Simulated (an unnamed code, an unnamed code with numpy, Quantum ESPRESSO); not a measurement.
# LaP (invented, zincblende type): band edges in two programs, part 4 of 4

Aim: do two plane-wave programs agree on the gap, masses and deformation potentials of LaP (invented, zincblende type)?

Quantum ESPRESSO 7.5 and the unnamed code; DFT PBE, scalar-relativistic, plane waves, SSSP efficiency pseudopotentials (the session's first sound run).

So far, gap (eV): step 4 (effective masses, Quantum ESPRESSO) 1.52. Also hole density-of-states mass at 300 K (m_e): step 5 (transport from the interpolated bands, Quantum ESPRESSO) 8.58.

### Step 8. Modes, infrared intensities and the static constant, Quantum ESPRESSO

The dynamical matrix is diagonalised with the sum rule, and the modes' dipoles give the ionic part of the static constant.

dynmat.in

```
&input
   fildyn = 'g.dyn'
   asr = 'simple'
   fileig = 'dynmat.eig'
   lperm = .true.
/
```

Command:

```bash
$ dynmat.x -in dynmat.in > dynmat.out
```

Numbers of over 12 decimals in the logs are rounded to 6 here.

Output:

```text
[banner, memory and clock lines left out]
Program DYNMAT v.7.5

     Reading Dynamical Matrix from file g.dyn
     ...Force constants read
     ...epsilon and Z* read
     A direction for q was not specified:TO-LO splitting will be absent

     Polarizability (A^3 units)
     multiply by 0.301548 for Clausius-Mossotti correction
        40.258750    0.000000   -0.000000
        -0.000000   40.258750    0.000000
         0.000000    0.000000   40.258750

     IR activities are in (D/A)^2/amu units

# mode   [cm-1]    [THz]      IR
    1     -0.00   -0.0000    0.0000
    2      0.00    0.0000    0.0000
    3      0.00    0.0000    0.0000
    4    229.59    6.8828    9.4885
    5    229.59    6.8828    9.4885
    6    229.59    6.8828    9.4885

Electronic dielectric permittivity tensor (relative, adimensional)
         7.948680    0.000000   -0.000000
        -0.000000    7.948680    0.000000
         0.000000    0.000000    7.948680

 ... with zone-center polar mode contributions
        13.222085   -0.000000    0.000000
        -0.000000   13.222085   -0.000000
         0.000000   -0.000000   13.222085
```

Numbers from this step:

```
frequencies : 0, 0, 0, 229.6, 229.6, 229.6 cm⁻¹
```

Unit eigenvectors of the mass-weighted matrix after the sum rule; no LO-TO term. Modes at Γ, with each element's share of the kinetic energy:

```csv
mode,frequency (cm⁻¹),symmetry,La %,P %
1,0.0,T_2 G_15 P_4 I+R,82,18
2,0.0,T_2 G_15 P_4 I+R,82,18
3,0.0,T_2 G_15 P_4 I+R,82,18
4,229.6,T_2 G_15 P_4 I+R,18,82
5,229.6,T_2 G_15 P_4 I+R,18,82
6,229.6,T_2 G_15 P_4 I+R,18,82
```

Each mode apart, no LO-TO term. Lines of the infrared spectrum (strongest = 100):

| position (cm⁻¹) | lines merged | label | IR intensity, relative |
| --- | --- | --- | --- |
| 230 | 3 | T_2 G_15 P_4 I+R | 100 |

ε₀ (ions relaxed, fixed cell):

```
13.22  0.00  0.00
 0.00 13.22  0.00
 0.00  0.00 13.22
```

The highest mode in this list at Γ, 229.6 cm⁻¹, is mostly motion of P (82 % of the kinetic energy). The infrared spectrum is led by the line at 230 cm⁻¹ (T_2 G_15 P_4 I+R).

### Step 9. Bands over the whole zone, the unnamed code

This step: DFT PBE, scalar-relativistic, plane waves, PAW; PAW set soft_1 (unnamed code).

input.yaml

```yaml
crystal:
  lattice:
    - [0.0, 3.314204307, 3.314204307]
    - [3.314204307, 0.0, 3.314204307]
    - [3.314204307, 3.314204307, 0.0]
  atoms:
    - { symbol: La, position: [0.0, 0.0, 0.0] }
    - { symbol: P, position: [0.25, 0.25, 0.25] }
kpoints:
  mp_grid: { grid: [6, 6, 6] }
  band_path:
    path:
      - [[0.0, 0.0, 0.0], [-0.5, -0.5, 0.0], [-0.375, -0.375, 0.25]]
      - [[-0.375, 0.0, 0.375], [0.0, 0.0, 0.0], [0.0, 0.0, 0.5], [-0.5, -0.25, 0.25], [-0.5, -0.5, 0.0]]
    npoints: 8
hamiltonian:
  xc: pbe
  pseudopotentials: { kind: paw, paw: { folder: soft_1 } }
scf:
  occupations: { method: gaussian, width: 0.01 }
  n_extra_bands: 8
output:
  eigenvalues: true
  boltztrap: { nscf_kmesh: [18, 18, 18] }
checkpoint:
  read: start.run
  write: ck
  compress: false
  write_wavefunctions: false
  write_every: 100000
```

Command:

```bash
$ dft run input.yaml --threads 4 --pin off --max-ram 9216MiB --backend cpu --events-out ev --progress --plain --runs-dir out
```

Output:

```text
Warning: checkpoint.read: basis.xc_grid differs: saved 2, current 1 (points along each axis for each point of the dense box; where the key is left out runs that use forces, runs that use the stress, dielectric runs by a finite field, finite-displacement phonons, runs of phonons.displacement_patterns under a GGA or a meta-GGA, phonons by method: dfpt, dielectric runs by the response, runs on support functions, runs on [...]
[...]
--- Band table (eV; the first three rows and the last of 16) ---
  k-point 0: bands = [... 4 lower, -2.7802, 4.3782, 4.3782, 4.3782, 7.3472, 8.3915, 8.3915, 8.3915, ... 4 higher]
  k-point 1: bands = [... 4 lower, -2.6268, 4.2331, 4.4900, 4.4900, 7.7412, 8.2644, 8.2644, 8.3696, ... 4 higher]
  k-point 2: bands = [... 4 lower, -2.3479, 4.2940, 4.6882, 4.6882, 8.0250, 8.1955, 8.1955, 8.3257, ... 4 higher]
  k-point 15: bands = [... 4 lower, -2.0216, 4.1089, 5.0505, 5.5992, 7.1508, 8.1268, 8.2894, 8.3846, ... 4 higher]
[key lines of the parts left out:]
SCF converged after 2 iterations
Free energy (F): -7008.248761 eV
Fermi energy:    6.375025 eV
```

Wall time 2.5 s (4 threads); peak memory 0.47 GiB; 9.1 s of CPU time.

This step gave:

```yaml
free_energy: -7008.2488 eV
energy_per_atom: -3504.1244 eV
volume_per_atom: 36.40 Å³/atom
gap_on_the_ground_state_mesh: 1.552 eV
direct_gap_on_the_ground_state_mesh: 1.552 eV
```

Electronic bands along the path, in eV, zero at the Fermi level of the run; v1 is the highest filled band, c1 the lowest empty one:

| point | v3 | v2 | v1 | c1 | c2 | c3 | c4 |
| --- | --- | --- | --- | --- | --- | --- | --- |
| Γ | -2.00 | -2.00 | -2.00 | 0.97 | 2.02 | 2.02 | 2.02 |
| halfway | -2.51 | -1.50 | -1.50 | 1.07 | 1.75 | 1.99 | 2.07 |
| X | -2.66 | -0.78 | -0.78 | 0.85 | 1.77 | 1.94 | 2.03 |
| halfway | -2.55 | -0.88 | -0.85 | 0.81 | 1.78 | 1.92 | 2.03 |
| U | -2.26 | -1.14 | -1.04 | 0.76 | 1.86 | 1.86 | 2.02 |
| jump to K | -2.26 | -1.14 | -1.04 | 0.76 | 1.86 | 1.86 | 2.02 |
| halfway | -2.17 | -1.70 | -1.67 | 1.62 | 1.63 | 1.86 | 2.02 |
| Γ | -2.00 | -2.00 | -2.00 | 0.97 | 2.02 | 2.02 | 2.02 |
| halfway | -2.17 | -1.78 | -1.78 | 1.57 | 1.82 | 1.82 | 1.98 |
| L | -1.86 | -1.61 | -1.61 | 1.66 | 1.84 | 1.87 | 1.87 |
| halfway | -1.82 | -1.76 | -1.24 | 1.19 | 1.78 | 1.91 | 1.98 |
| W | -1.90 | -1.74 | -0.77 | 0.75 | 1.75 | 1.91 | 2.00 |
| halfway | -2.43 | -1.11 | -0.78 | 0.80 | 1.76 | 1.92 | 2.02 |
| X | -2.66 | -0.78 | -0.78 | 0.85 | 1.77 | 1.94 | 2.03 |

On this path the gap is direct, 1.53 eV, with the valence top at W and the conduction bottom at W.

### Step 10. Effective masses, the unnamed code

input.yaml, the sections that differ from step 9:

```yaml
kpoints:
  mp_grid: { grid: [6, 6, 6] }
output:
  eigenvalues: true
  eigenstates:
    kpoints:
      - [0.0, 0.385798407, -0.385798407]
      - [0.0, 0.390018183, -0.381578631]
      - [0.004219776, 0.385798407, -0.381578631]
      - [0.004219776, 0.390018183, -0.385798407]
      - [0.002983832, 0.38878224, -0.379830743]
      - [-0.002983832, 0.38878224, -0.385798407]
      - [0.002983832, 0.391766072, -0.382814575]
      - [-0.002983832, 0.385798407, -0.382814575]
      [... 204 more points cut here ...]
# crystal, hamiltonian, scf, checkpoint: as in step 9
```

Output:

```text
[...]
Crystal: 2 atoms, lattice volume = 72.806 Å³
Basis set: ecut = 420 eV, 1411 PW (Γ)
Bands: 16, of which v1, the nominal top of the filled ones, is band 8 counted from 1 (7 counted from 0)
Symmetry: 24 space group operations
[...]
k-points: 16 of 216 (time reversal used)
[...]
--- Band table (eV; the first three rows and the last of 16) ---
  k-point 0: bands = [... 4 lower, -2.7802, 4.3782, 4.3782, 4.3782, 7.3472, 8.3915, 8.3915, 8.3915, ... 4 higher]
  k-point 1: bands = [... 4 lower, -2.6268, 4.2331, 4.4900, 4.4900, 7.7412, 8.2644, 8.2644, 8.3696, ... 4 higher]
  k-point 2: bands = [... 4 lower, -2.3479, 4.2940, 4.6882, 4.6882, 8.0250, 8.1955, 8.1955, 8.3257, ... 4 higher]
  k-point 15: bands = [... 4 lower, -2.0216, 4.1089, 5.0505, 5.5992, 7.1508, 8.1268, 8.2894, 8.3846, ... 4 higher]
[key lines of the parts left out:]
SCF converged after 2 iterations
Free energy (F): -7008.248761 eV
Fermi energy:    6.375025 eV
```

Wall time 2.6 s (4 threads); peak memory 0.47 GiB; 9.6 s of CPU time.

Numbers from this step:

- gap: 1.525 eV
- least direct gap at the extrema: 1.526 eV

Principal masses from central differences at 0.008 and 0.03 1/Å; none where several bands meet, where no mass tensor could be fitted or where the gap at the point is too small for a parabola. Band extrema:

| band | point | k1 | k2 | k3 | valleys in the zone | degeneracy | E - E_VBM (eV) | direct gap there (eV) | m1 (m_e) | m2 (m_e) | m3 (m_e) | DOS mass of one valley (m_e) | conductivity mass (m_e) | non-parabolicity (1/eV) |
| --- | --- | --- | --- | --- | --- | --- | --- | --- | --- | --- | --- | --- | --- | --- |
| conduction | (0,-0.61,-0.39) | 0 | 0.3858 | -0.3858 | 12 | 1 | 1.525 | 1.757 | 0.509 | 0.707 | 5.92 | 1.29 | 0.845 | - |
| conduction | W | 0.25 | -0.5 | -0.25 | 6 | 1 | 1.526 | 1.526 | 1.39 | 1.39 | 3.74 | 1.93 | 1.75 | - |
| conduction | (0.07,-0.58,-0.35) | 0.0677 | 0.4179 | -0.3502 | 24 | 1 | 1.53 | 1.663 | 0.528 | 0.744 | 49.6 | 2.69 | 0.92 | - |
| valence | (0.24,-0.5,-0.26) | 0.2428 | -0.5 | -0.2572 | 12 | 1 | 0 | 1.526 | 0.783 | 0.791 | 53.2 | 3.21 | 1.17 | - |

Cartesian directions of the cell. Directional masses, by row:

| band | point | branch from the edge | offset from the edge (eV) | m along 100 (m_e) | m along 010 (m_e) | m along 001 (m_e) | m along 110 (m_e) | m along 101 (m_e) | m along 011 (m_e) | m along 111 (m_e) |
| --- | --- | --- | --- | --- | --- | --- | --- | --- | --- | --- |
| conduction | (0,-0.61,-0.39) | 1 | 0 | 0.506 | 1.26 | 1.26 | 0.727 | 0.727 | 5.89 | 1.3 |
| conduction | W | 1 | 0 | 1.38 | 3.69 | 1.38 | 2.03 | 1.38 | 2.03 | 1.76 |
| conduction | (0.07,-0.58,-0.35) | 1 | 0 | 0.526 | 1.7 | 1.28 | 0.809 | 0.748 | 35 | 1.54 |
| valence | (0.24,-0.5,-0.26) | 1 | 0 | 0.791 | 53.4 | 0.783 | 1.56 | 0.787 | 1.54 | 1.17 |

The refined gap is 1.525 eV, 26 meV under the value on the ground-state mesh, which misses an extremum. Spin–orbit coupling is left out, and with these heavy atoms it can move the edges and change the masses.

### Step 11. Transport from the interpolated bands, the unnamed code

This step: DFT PBE, scalar-relativistic, plane waves, PAW; PAW set soft_1 (unnamed code with numpy post-processing).

Numbers from this step:

| Property | Result |
| --- | --- |
| hole density-of-states mass at 300 K | 8.62 m_e, all valleys |
| electron density-of-states mass at 300 K | 10.3 m_e, all valleys; rough where light |
| gap used | 1.525 eV |

Mean of the diagonal. The Seebeck coefficient by n-type doping:

| n-type doping (cm^-3) | 300 K (μV/K) | 600 K (μV/K) | 900 K (μV/K) |
| --- | --- | --- | --- |
| 1.0e17 | -957 | -1012 | -186 |
| 1.0e18 | -759 | -814 | -794 |
| 3.0e18 | -664 | -720 | -741 |
| 1.0e19 | -560 | -616 | -642 |
| 3.0e19 | -466 | -521 | -548 |
| 1.0e20 | -362 | -417 | -444 |
| 3.0e20 | -268 | -323 | -349 |
| 1.0e21 | -166 | -219 | -245 |

Mean of the diagonal. Seebeck coefficient against p-type doping:

```
p-type doping (cm^-3)  300 K (μV/K)  600 K (μV/K)  900 K (μV/K)
               1.0e17           934           992           451
               1.0e18           735           794           801
               3.0e18           640           699           729
               1.0e19           537           595           628
               3.0e19           442           500           533
               1.0e20           338           397           430
               3.0e20           244           302           335
               1.0e21           143           199           231
```

Settings: bands on 18×18×18 points, 1247 star functions (5 a point), sums on 108×108×108; no shift of the gap.

The thermal density-of-states mass of electrons, 10 mₑ, differs from 6.8 mₑ from the curvature and the valley count: further valleys within a few kT add their states.

### Step 12. Deformation potentials, the unnamed code

Numbers from this step:

| Quantity | Value |
| --- | --- |
| bulk modulus | 46 GPa |
| conduction volume potential | 3.695 eV, from the deepest semicore band |
| valence volume potential | 2.905 eV, from the deepest semicore band |
| C11 | 48.9 GPa |
| C12 | 44.6 GPa |
| effective acoustic potentials | 3.7 eV, electrons, as the scattering model takes them: the volume part, with a shear part where a uniaxial potential or b and d were obtained; below cubic symmetry the r.m.s. over the strain directions that were run, each counted once |
| volume deformation potential of the gap | 0.791 eV, dE_gap/dlnV |
| pressure coefficient of the gap | -17.2 meV/GPa |

Central differences at +-0.005; hydro per unit volume strain; trig: xy = yz = xz; mean over a degenerate set; potential at the nuclei: smooth potential under a Gaussian of 0.2 Å, mean over atoms; neither reference gives absolute potentials. Deformation, by row:

| strain | band | point | kx (Å⁻¹) | ky (Å⁻¹) | kz (Å⁻¹) | dE/d(strain), from the electrostatic potential at the nuclei (eV) | the same from the deepest semicore band (eV) | lowest branch less the mean (eV) | highest branch less the mean (eV) |
| --- | --- | --- | --- | --- | --- | --- | --- | --- | --- |
| hydro | conduction | (0,-0.61,-0.39) | 0.948 | -0.217 | 0.217 | 2.361 | 3.695 | - | - |
| hydro | conduction | W | 0.948 | -0.474 | 0 | 2.176 | 3.51 | - | - |
| hydro | conduction | (0.07,-0.58,-0.35) | 0.948 | -0.284 | 0.156 | 2.329 | 3.663 | - | - |
| hydro | valence | (0.24,-0.5,-0.26) | 0.948 | -0.46 | 0 | 1.571 | 2.905 | - | - |
| zz | conduction | (0,-0.61,-0.39) | 0.948 | -0.217 | 0.217 | 2.849 | 4.182 | - | - |
| zz | conduction | (0,-0.61,-0.39) | -0.217 | 0.217 | -0.948 | 1.39 | 2.723 | - | - |
| zz | conduction | W | 0.948 | -0.474 | 0 | 1.371 | 2.704 | - | - |
| zz | conduction | W | -0.948 | 0 | -0.474 | 3.793 | 5.126 | - | - |
| zz | conduction | (0.07,-0.58,-0.35) | 0.948 | -0.284 | 0.156 | 2.486 | 3.819 | - | - |
| zz | conduction | (0.07,-0.58,-0.35) | -0.948 | 0.156 | -0.284 | 3.159 | 4.492 | - | - |
| zz | conduction | (0.07,-0.58,-0.35) | -0.284 | 0.156 | -0.948 | 1.347 | 2.68 | - | - |
| zz | valence | (0.24,-0.5,-0.26) | 0.948 | -0.46 | 0 | 2.538 | 3.871 | - | - |
| zz | valence | (0.24,-0.5,-0.26) | -0.948 | 0 | -0.46 | -0.365 | 0.967 | - | - |
| zz | valence | (0.24,-0.5,-0.26) | -0.46 | 0 | -0.948 | 2.546 | 3.878 | - | - |
| trig | conduction | (0,-0.61,-0.39) | 0.948 | -0.217 | 0.217 | 0.44 | 0.443 | - | - |
| trig | conduction | (0,-0.61,-0.39) | 0.217 | -0.948 | 0.217 | -0.459 | -0.457 | - | - |
| trig | conduction | W | 0.948 | -0.474 | 0 | -0.005 | -0.003 | - | - |
| trig | conduction | (0.07,-0.58,-0.35) | 0.948 | -0.284 | 0.156 | 0.382 | 0.384 | - | - |
| trig | valence | (0.24,-0.5,-0.26) | 0.948 | -0.46 | 0 | -0.01 | -0.007 | - | - |

One per cent more volume, by uniform scaling, moves the gap of 1.53 eV by +8 meV.

### Step 13. Zone-centre phonons and dielectric response, the unnamed code

The force constants come from the linear response of the density to a displacement.

This step: DFT PBE, scalar-relativistic, plane waves, PAW; PAW set soft_1 (unnamed code).

input.yaml, the sections that differ from step 10:

```yaml
scf:
  occupations: { method: fixed }
output:
  eigenvalues: true
phonons:
  method: dfpt
  dielectric: true
  rigid_motions: translations
# crystal, kpoints, hamiltonian: as in step 10
# checkpoint: removed
```

Output:

```text
[...]
Crystal: 2 atoms, lattice volume = 72.806 Å³
Basis set: ecut = 420 eV, 1411 PW (Γ), exchange–correlation on 64×64×64 points (8 copies of the dense FFT grid, shifted against one another)
Bands: 12, of which v1, the nominal top of the filled ones, is band 8 counted from 1 (7 counted from 0)
Symmetry: 24 space group operations
k-points: 46 of 216 (irreducible under 4 space group operations, time reversal used)
[...]
optical modes at Γ + LO–TO along q̂ = [1.0000, 0.0000, 0.0000]:
      ω (cm⁻¹)  modes    IR ((D/Å)²/amu)
[...]
optical modes at Γ + LO–TO along q̂ = [0.0000, 1.0000, 0.0000]:
      ω (cm⁻¹)  modes    IR ((D/Å)²/amu)
        228.39      2            19.1319
        295.05      1             9.5660
  optical modes at Γ + LO–TO along q̂ = [0.0000, 0.0000, 1.0000]:
      ω (cm⁻¹)  modes    IR ((D/Å)²/amu)
        228.39      2            19.1319
        295.05      1             9.5660
[key lines of the parts left out:]
SCF converged after 10 iterations
Free energy (F): -7008.248732 eV
Fermi energy:    5.599212 eV
```

The job ended after 8.5 s (4 threads; peak memory 0.6 GiB; 29 s of CPU time).

This step gave:

```
free energy   : -7008.2487 eV
VBM k         : 0.1667, -0.5, -0.3333
CBM k         : 0.3333, -0.5, -0.1667
Γ frequencies : 0, 0, 0, 228.4, 228.4, 228.4 cm⁻¹ (negative: imaginary), no LO-TO term
point group   : -43m
```

ε∞:

```
8.03 0.00 0.00
0.00 8.03 0.00
0.00 0.00 8.03
```

ε₀ (ions relaxed, fixed cell):

```
13.40  0.00  0.00
 0.00 13.40  0.00
 0.00  0.00 13.40
```

Born charge (rows field, columns displacement) (e), principal values of the symmetric part by kind of site:

```
atom  atoms with these values    low  middle   high   mean
 La1                        1   3.24    3.24   3.24   3.24
  P2                        1  -3.24   -3.24  -3.24  -3.24
```

In full for P2:

```
-3.24  0.00  0.00
 0.00 -3.24  0.00
 0.00  0.00 -3.24
```

The ions raise the dielectric constant from 8.03 to 13.4, as means over the axes. At Γ itself the modes leave out the LO-TO term; with it the longitudinal polar modes lie above their transverse partners.

### Step 14. What came out

| Property | Result |
| --- | --- |
| gap | 1.52 (Quantum ESPRESSO), 1.53 (unnamed code) eV |
| electron conductivity mass | 1.7 (Quantum ESPRESSO), 0.845 (unnamed code) mₑ |
| Seebeck, n-type 1e19 cm⁻³, 300 K | -559 (Quantum ESPRESSO), -560 (unnamed code) µV/K |
| Seebeck, p-type 1e19 cm⁻³, 300 K | 537 (Quantum ESPRESSO), 537 (unnamed code) µV/K |
| volume deformation potential of the gap | 0.605 (Quantum ESPRESSO), 0.791 (unnamed code) eV |
| pressure coefficient of the gap | -13 (Quantum ESPRESSO), -17.2 (unnamed code) meV/GPa |
| bulk modulus | 46.4 (Quantum ESPRESSO), 46 (unnamed code) GPa |
| C44 | 9.8 (Quantum ESPRESSO), 9.8 (unnamed code) GPa |
| ε∞ | 7.95 (Quantum ESPRESSO), 8.03 (unnamed code) |
| static dielectric constant | 13.2 (Quantum ESPRESSO), 13.4 (unnamed code) |

**Reading.** The gaps differ by 3 meV. Among the quantities of the table that exceed 0.2 in their units, and the masses, the largest relative difference is in the electron conductivity mass (50 %), and the median over these 10 is 0.9 %. The programs use different potentials, which explains part of the differences. Potentials of a single edge depend on each program's reference level, so only differences of edges are ranked here. The runs shown took (CPU time) 48 s in the unnamed code, on shared hosts. The structure was relaxed in Quantum ESPRESSO beforehand. The strained runs behind the potentials are not shown. Semilocal functionals usually give gaps that are too small, and light masses that are too light along with them. Spin–orbit coupling is left out, which can shift and split bands of the heavier elements. The structure was built on a prototype and is not known to exist; its stability against other structures was not tested. A valley off the symmetry points is so flat that its masses mean little at room temperature.

[Launcher and loader lines and one remark on files are left out of these logs.]

[Logs are printed without paths, hosts, clocks, repeated set-up lines and the standing remarks that a program may print on its own settings, such as how far it seeks lower states.]

[Hosts, paths, dates, database ids (printed as entryN), source tags and the programs' standing remarks are cut or masked in the printed files.]
